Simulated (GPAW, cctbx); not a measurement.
# By hand: from a DFT structure factor to an extinction distance in (GaN)3(AlN)3

(GaN)3(AlN)3, P-4m2 (no. 115), a = 3.1870 Å, b = 3.1870 Å, c = 13.5165 Å, α = 90.00°, β = 90.00°, γ = 90.00°.

```csv
atom,mult.,x,y,z
Ga1,2,0,0,0.8258
Ga2,1,1/2,1/2,0
Al1,2,1/2,1/2,0.3406
Al2,1,0,0,1/2
N1,2,1/2,0,0.9129
N2,2,1/2,0,0.2622
N3,2,0,1/2,0.4202
```

The cell is a (GaN)3(AlN)3 superlattice along [001] of the zinc-blende type, started at the mean lattice constant and relaxed freely, with no substrate.

A DFT run (GPAW, PBE, 550 eV, 8×8×2 k-points (along the axes of the calculation cell), Fermi–Dirac width 0.05 eV) gives the static X-ray structure factor of 005 as 40.618 e for the conventional cell; superposed free atoms give 41.041 e. **Problem.** Find the Fourier component V of the crystal potential and the two-beam extinction distance at 120 kV in both cases.

**1. Geometry**

The cell volume is Ω = 137.29 Å³ and d(005) = 2.7033 Å, so g = 1/d = 0.3699 Å⁻¹.

**2. The nuclei**

Electrons feel nuclei as well as electrons, so the nuclear charges are summed with the same phases.

Phase sums Σ exp(2πi h·x), turned so that the total is real and positive: Ga +2.379, Al -1.581, N -0.976. Then F_Z = 31 × (+2.379) + 13 × (-1.581) + 7 × (-0.976) = 46.38 e. The electron term has the same sign for this reflection.

**3. Mott–Bethe**

Poisson's equation, term by term, gives V = (e/4πε₀)(F_Z − F)/(πΩg²), with e/4πε₀ = 14.3996 V Å.

The prefactor is 14.3996 × 2.7033²/(π × 137.29) = 0.24398 V per electron. Free atoms: (46.38 − 41.041) × 0.24398 = 1.302 V. Crystal: (46.38 − 40.618) × 0.24398 = 1.405 V. F changes by -1.03 % and V by +7.9 %: the same 0.42 e is measured against F_Z − F = 5.3 e in place of F = 41.0 e.

**4. Extinction distance**

In the two-beam case ξ = 1/(λU) with U = 2γm₀eV/h², that is ξ = 150.41 V Å²/(γλV).

At 120 kV, λ = 0.03349 Å and γ = 1.2348. Free atoms: ξ = 2793 Å. Crystal: ξ = 2588 Å. The thickness fringes go as sin²(πt/ξ), so the two patterns slip by a quarter of a period when t|1/ξ₁ − 1/ξ₀| = 1/4, at t ≈ 881 nm, thicker than usual samples. Thermal motion, absorption and many-beam coupling, left out here, change a real pattern.

**5. Answer**

V(005) is 1.41 V against 1.30 V, and ξ is 2588 against 2793 Å. Limits: static atoms, two beams.

Measured cost of the runs behind these results (AlGaN2), on shared hosts:

| program | run | level | atoms | k-mesh | cutoff | hardware | wall time |
| --- | --- | --- | --- | --- | --- | --- | --- |
| GPAW | relaxation | PBE | 12 | 7×7×2 | 900 eV | 4 MPI ranks of Arm Neoverse V1 | 5.1 min |
| GPAW | SCF and density | PBE | 12 | 8×8×2 | 550 eV | 4 MPI ranks of Arm Neoverse V1 | 31 s |
| cctbx | structure factors | – | – | – | – | 1 thread of Arm Neoverse V1 | 0.3 s |

Each time is that of one step. Some steps read the files of earlier runs, which need not all be listed here.

[Outputs are excerpts: Python notices, other lines and further rows are left out; steps that failed or that the build refused (PBEsol, TPSS) are not shown.]

[Logs are printed without paths, hosts, clocks, repeated set-up lines and the standing remarks that a program may print on its own settings, such as how far it seeks lower states.]
